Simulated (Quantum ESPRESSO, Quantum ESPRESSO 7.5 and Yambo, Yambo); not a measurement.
**A GW chain in Yambo: ZrSe2 (1T monolayer)**

Wanted: ground state, empty states, screening and self-energy for ZrSe2 (1T monolayer).

Main program and level: Quantum ESPRESSO 7.5 and Yambo 5.3.0; PBE and many-body steps on it, plane waves.

Report form: the programs' logs are mostly left out.

## Step 1: The starting structure

The cell holds 3 atoms: 1 Zr and 2 Se. Cell: a = 4.315 Å, b = 4.315 Å, c = 16.000 Å, α = 90.0°, β = 90.0°, γ = 120.0°. It derives from  ([{'formula': 'ZrSe2', 'spacegroup': 164, 'source': 'prototype of the bulk crystal'}]). Vacuum lies along c.

The start is a generated structure, not a measured one.

## Step 2: Relaxation

This step: Quantum ESPRESSO 7.5; DFT, PBE, plane waves, norm-conserving pseudopotentials.

A relaxation at this level of theory: leftover forces would pass straight into the levels.

Input file pw.in:

```
&control
  calculation = 'vc-relax'
  prefix = 'x'
  outdir = 'o'
  pseudo_dir = 'pseudo'
  forc_conv_thr = 4e-4
  nstep = 60
/
&system
  ibrav = 0
  nat = 3
  ntyp = 2
  ecutwfc = 98.89999999999999
  nbnd = 27
  force_symmorphic = .true.
  occupations = 'smearing'
  smearing = 'fd'
  degauss = 0.002
/
&electrons
  conv_thr = 1e-9
  electron_maxstep = 80
  mixing_beta = 0.5
/
&ions
/
&cell
  press_conv_thr = 0.3
  cell_dofree = '2Dxy'
/
ATOMIC_SPECIES
  Zr 91.224 Zr.upf
  Se 78.971 Se.upf
CELL_PARAMETERS angstrom
  4.3153998800 -0.0000000000 0.0000000000
  -2.1576999400 3.7372459236 0.0000000000
  0.0000000000 0.0000000000 16.0000000000
ATOMIC_POSITIONS crystal
  Zr 0.0000000000 0.0000000000 0.5000000000
  Se 0.3333333333 0.6666666667 0.6095944424
  Se 0.6666666667 0.3333333333 0.3904055576
K_POINTS automatic
  6 6 1 0 0 0
```

Launch:

```
> OMP_NUM_THREADS=1 mpirun -n 8 pw.x -nk 8 -in pw.in > pw.out
```

The job ended after 7 min (8 MPI ranks of Arm Neoverse V1, shared host; peak memory 1.9 GiB).

Step by step:

```csv
step,energy less that of the first step (eV),largest force (eV/Å),volume (Å³)
1,0.0000,2.2265,258.04
2,-0.3759,1.9952,252.95
3,-0.7580,1.6914,247.16
4,-1.2205,1.1619,238.59
5,-1.6331,0.1766,226.02
6,-1.7000,0.6483,216.82
7,-1.7172,0.4520,217.52
8,-1.7386,0.3115,216.65
9,-1.7714,0.1488,214.02
10,-1.8085,0.0235,209.11
11,-1.8294,0.1523,201.86
12,-1.8316,0.0725,201.34
13,-1.8322,0.0015,200.95
14,-1.8314,0.0011,200.95
```

```csv
cell as run,before,after,change
a (Å),4.315,3.808,-11.8 %
b (Å),4.315,3.808,-11.8 %
```

The atoms that moved most (Å, along periodic axes as changes of fractional coordinates times the final cell, across vacuum about the mean position):

```csv
atom,dx,dy,dz,length
Se2,0.000,0.000,-0.177,0.177
Se3,0.000,0.000,0.177,0.177
```

The relaxed structure:

```xyz
3
Lattice="3.8082 0.0000 0.0000 -1.9041 3.2980 0.0000 0.0000 0.0000 16.0000" Properties=species:S:1:pos:R:3
Zr    0.0000    0.0000    8.0000
Se    0.0000    2.1987    9.5766
Se    1.9041    1.0993    6.4234
```

## Step 3: Ground state

The ground-state density comes first.

Input file pw.in:

```
&control
  calculation = 'scf'
  prefix = 'x'
  outdir = 'o'
  pseudo_dir = 'pseudo'
  tprnfor = .true.
  tstress = .true.
/
&system
  ibrav = 0
  nat = 3
  ntyp = 2
  ecutwfc = 104.0
  nbnd = 35
  force_symmorphic = .true.
/
&electrons
  conv_thr = 1e-10
  electron_maxstep = 80
  mixing_beta = 0.5
/
ATOMIC_SPECIES
  Zr 91.224 Zr.upf
  Se 78.971 Se.upf
CELL_PARAMETERS angstrom
  3.8082320812 -0.0000000003 0.0000000000
  -1.9041160403 3.2980257260 0.0000000000
  0.0000000000 0.0000000000 16.0000000000
ATOMIC_POSITIONS crystal
  Zr 0.0000000000 0.0000000000 0.5000000000
  Se 0.3333333333 0.6666666667 0.5985386353
  Se 0.6666666667 0.3333333333 0.4014613647
K_POINTS automatic
  9 9 1 0 0 0
```

The job ended after 91 s (8 MPI ranks; peak memory 1.7 GiB; 8.9 min of CPU time).

Numbers from this step:

```
total energy               : -19790.7128 eV
gap                        : 0.5508 eV
k of the valence top       : 0, 0, 0
k of the conduction bottom : 0, 0.4444, 0
least direct gap           : 1.129 eV
pressure                   : 0.02 GPa
```

The gap is indirect, with the least direct gap 0.58 eV higher.

With these pseudopotential files and this cutoff the stress is not reliable, so the pressure is no result.

## Step 4: Bands along the symmetry lines

Levels along a band path, at the cheap level, show where the edges lie and whether the meshes to come will hold them.

Input file pw.in:

```
&control
  calculation = 'bands'
  prefix = 'x'
  outdir = 'o'
  pseudo_dir = 'pseudo'
/
&system
  ibrav = 0
  nat = 3
  ntyp = 2
  ecutwfc = 104.0
  nbnd = 36
  force_symmorphic = .true.
/
&electrons
  conv_thr = 1e-9
  electron_maxstep = 80
  diago_full_acc = .true.
  diago_thr_init = 5e-6
/
ATOMIC_SPECIES
  Zr 91.224 Zr.upf
  Se 78.971 Se.upf
CELL_PARAMETERS angstrom
  3.8082320812 -0.0000000003 0.0000000000
  -1.9041160403 3.2980257260 0.0000000000
  0.0000000000 0.0000000000 16.0000000000
ATOMIC_POSITIONS crystal
  Zr 0.0000000000 0.0000000000 0.5000000000
  Se 0.3333333333 0.6666666667 0.5985386353
  Se 0.6666666667 0.3333333333 0.4014613647
K_POINTS crystal
  25
  0.00000000 0.00000000 0.00000000 1
  0.06250000 0.00000000 0.00000000 1
  0.12500000 0.00000000 0.00000000 1
  0.18750000 0.00000000 0.00000000 1
  0.25000000 0.00000000 0.00000000 1
  0.31250000 0.00000000 0.00000000 1
  0.37500000 0.00000000 0.00000000 1
  0.43750000 0.00000000 0.00000000 1
  0.50000000 0.00000000 0.00000000 1
  0.47916667 0.04166667 0.00000000 1
  0.45833333 0.08333333 0.00000000 1
  0.43750000 0.12500000 0.00000000 1
  0.41666666 0.16666666 0.00000000 1
  0.39583333 0.20833333 0.00000000 1
  0.37500000 0.25000000 0.00000000 1
  0.35416666 0.29166666 0.00000000 1
  0.33333333 0.33333333 0.00000000 1
  0.29166666 0.29166666 0.00000000 1
  0.25000000 0.25000000 0.00000000 1
  0.20833333 0.20833333 0.00000000 1
  0.16666666 0.16666666 0.00000000 1
  0.12500000 0.12500000 0.00000000 1
  0.08333333 0.08333333 0.00000000 1
  0.04166667 0.04166667 0.00000000 1
  0.00000000 0.00000000 0.00000000 1
```

Run time: 85 s. Hardware: 8 MPI ranks; peak memory 1.5 GiB.

This step gave:

| Property | Result |
| --- | --- |
| gap | 0.5296 eV |
| k of the valence top | 0, 0, 0 |
| k of the conduction bottom | 0.5, 0, 0 |
| least direct gap | 1.129 eV |

The gap is 0.530 eV, −0.021 eV from the run before at this level.

Electronic bands along the path, in eV, zero at the top of the highest filled band:

```csv
point,band 27,band 28,band 29,band 30,band 31,band 32,band 33,band 34
Γ,-2.49,-1.08,0.00,0.00,1.13,1.13,1.74,4.34
halfway,-2.45,-2.31,-0.94,-0.74,0.89,2.21,2.48,3.67
M,-2.47,-2.41,-1.45,-1.05,0.53,2.57,2.91,4.75
halfway,-2.42,-2.32,-2.02,-1.53,1.27,2.56,2.66,4.16
K,-3.37,-2.06,-2.06,-1.92,1.84,2.44,2.44,4.39
halfway,-2.75,-2.07,-1.68,-0.77,1.43,1.82,2.75,3.75
Γ,-2.49,-1.08,0.00,0.00,1.13,1.13,1.74,4.34
```

## Step 5: Empty states on the mesh, 6×6×1 mesh, 87 bands

The sums over transitions need many empty states on a uniform mesh; this step solves for them.

Input file pw.in:

```
&control
  calculation = 'nscf'
  prefix = 'x'
  outdir = 'o'
  pseudo_dir = 'pseudo'
/
&system
  ibrav = 0
  nat = 3
  ntyp = 2
  ecutwfc = 104.0
  nbnd = 87
  force_symmorphic = .true.
/
&electrons
  conv_thr = 1e-9
  electron_maxstep = 80
  diago_full_acc = .true.
  diago_thr_init = 5e-6
/
ATOMIC_SPECIES
  Zr 91.224 Zr.upf
  Se 78.971 Se.upf
CELL_PARAMETERS angstrom
  3.8082320812 -0.0000000003 0.0000000000
  -1.9041160403 3.2980257260 0.0000000000
  0.0000000000 0.0000000000 16.0000000000
ATOMIC_POSITIONS crystal
  Zr 0.0000000000 0.0000000000 0.5000000000
  Se 0.3333333333 0.6666666667 0.5985386353
  Se 0.6666666667 0.3333333333 0.4014613647
K_POINTS automatic
  6 6 1 0 0 0
```

Launch:

```
> OMP_NUM_THREADS=1 mpirun -n 8 pw.x -nk 4 -in pw.in > pw.out
```

Wall time 56 s (8 MPI ranks); peak memory 1.3 GiB; 3.9 min of CPU time.

Numbers from this step:

```yaml
gap: 0.5296 eV
k_of_the_valence_top: 0, 0, 0
k_of_the_conduction_bottom: 0, -0.5, 0
least_direct_gap: 1.129 eV
k_points_computed: 7
lowest_point_of_the_top_converged_band_above_the_valence_top: 23.47 eV
```

On this mesh the gap is 0.530 eV.

## Step 6: Conversion and set-up

This step: Yambo 5.3.0; conversion and set-up on PBE, plane waves, norm-conserving pseudopotentials.

The states are converted to the many-body program's format and the q mesh is built.

Launch:

```
> (cd o/x.save; p2y > p2y.log; mv SAVE ../..); yambo > setup.log
```

## Step 7: Screening and self-energy, 6×6×1 mesh, 87 bands, screening to 74.8 eV

Now the one-shot GW correction: screening in the RPA, then the self-energy of the levels asked for.

This step: G0W0 on PBE, plane waves, norm-conserving pseudopotentials.

Input file gw1.in:

```
HF_and_locXC
gw0
dyson
ppa
em1d
rim_cut
rim_w
RandQpts= 3000000
RandGvec= 100 RL
CUTGeo= "slab z"
RandGvecW= 9 RL
EXXRLvcs= 104 Ry
VXCRLvcs= 416 Ry
Chimod= "HARTREE"
% BndsRnXp
 1 | 87 |
%
NGsBlkXp= 5.5 Ry
% LongDrXp
 1 | 1 | 0 |
%
% GbndRnge
 1 | 87 |
%
DysSolver= "n"
ExtendOut
PPAPntXp= 27.21138 eV
% QPkrange
 1 | 1 | 29 | 32 |
 4 | 4 | 29 | 32 |
%
```

Launch:

```
> OMP_NUM_THREADS=2 mpirun -n 4 yambo -F gw1.in -J gw1 -C gw1 > gw1.log
```

Numbers from this step:

* G0W0 gap on the points computed: 1.501 eV
* starting gap on the mesh: 0.5296 eV
* k of the valence top: 0, 0, 0
* k of the conduction bottom: 0, -0.5, 0
* least direct G0W0 gap on the computed points: 2.273 eV
* Z at the valence top: 0.7335
* Z at the conduction bottom: 0.7284

The gap on the mesh goes from 0.53 eV to 1.50 eV, a correction of +0.97 eV. The start differs from the 0.55 eV found before because the two sample other k points.

Limits: finite bands, cutoff and mesh; no spin-orbit coupling. v1 is the top filled band, c1 the lowest empty one. Levels before and after the correction, in eV, zero at the valence-band top of each column:

```csv
,conduction bottom,valence top
Kohn-Sham,0.53,0.00
G0W0,1.50,0.00
```

```csv
,level,energy (eV)
Kohn-Sham,Γ v2-v1,0.000
Kohn-Sham,Γ c1-c2,1.129
Kohn-Sham,(0 -0.5 0) v2,-1.453
Kohn-Sham,(0 -0.5 0) v1,-1.047
Kohn-Sham,(0 -0.5 0) c1,0.530
Kohn-Sham,(0 -0.5 0) c2,2.573
G0W0,Γ v2-v1,0.000
G0W0,Γ c1-c2,2.273
G0W0,(0 -0.5 0) v2,-1.739
G0W0,(0 -0.5 0) v1,-1.219
G0W0,(0 -0.5 0) c1,1.501
G0W0,(0 -0.5 0) c2,3.944
```

## Step 8: Where the time went

Times are wall times on the hardware named with each run. The host was busy with other work, so they are no guide to cost.

```csv
step,time,memory (GiB)
relaxation,7 min,1.9
ground state,91 s,1.7
bands along the symmetry lines,85 s,1.5
empty states on the mesh,56 s,1.3
```

## Step 9: What came out

```
PBE gap              : 0.53 eV, indirect
G0W0 gap on the mesh : 1.50 eV
GW settings          : 6×6×1 mesh, 87 bands, screening to 74.8 eV, Godby-Needs plasmon pole
known limits         : not at the basis limit; no spin-orbit coupling
```

What this shows: G0W0 moves the gap on the mesh from 0.53 eV to 1.50 eV (+0.97 eV), with Z of 0.73 and 0.73 at the edges. Only 2 of the mesh's irreducible points were corrected, so a valley elsewhere could overtake. Bands and cutoff are finite, so the gap is not at the basis limit. The miss can reach some tenths of an eV and take either sign; the mesh is an error of its own. In the G0W0 run levels were corrected at 2 k points alone, so a gap called «on the mesh» is the least over those, and an edge elsewhere would be missed. The many-body steps are scalar-relativistic: spin-orbit coupling is not in them.

[Paths, hosts, dates, memory and timing lines, banners, echoed tables and standing remarks are left out of the program output.]

[Logs are printed without paths, hosts, clocks, repeated set-up lines and the standing remarks that a program may print on its own settings, such as how far it seeks lower states.]

[Runs of the session that timed out or met a known fault of the program may be left out.]

[Hosts, paths, dates, database ids (printed as entryN), source tags and the programs' standing remarks are cut or masked in the printed files.]
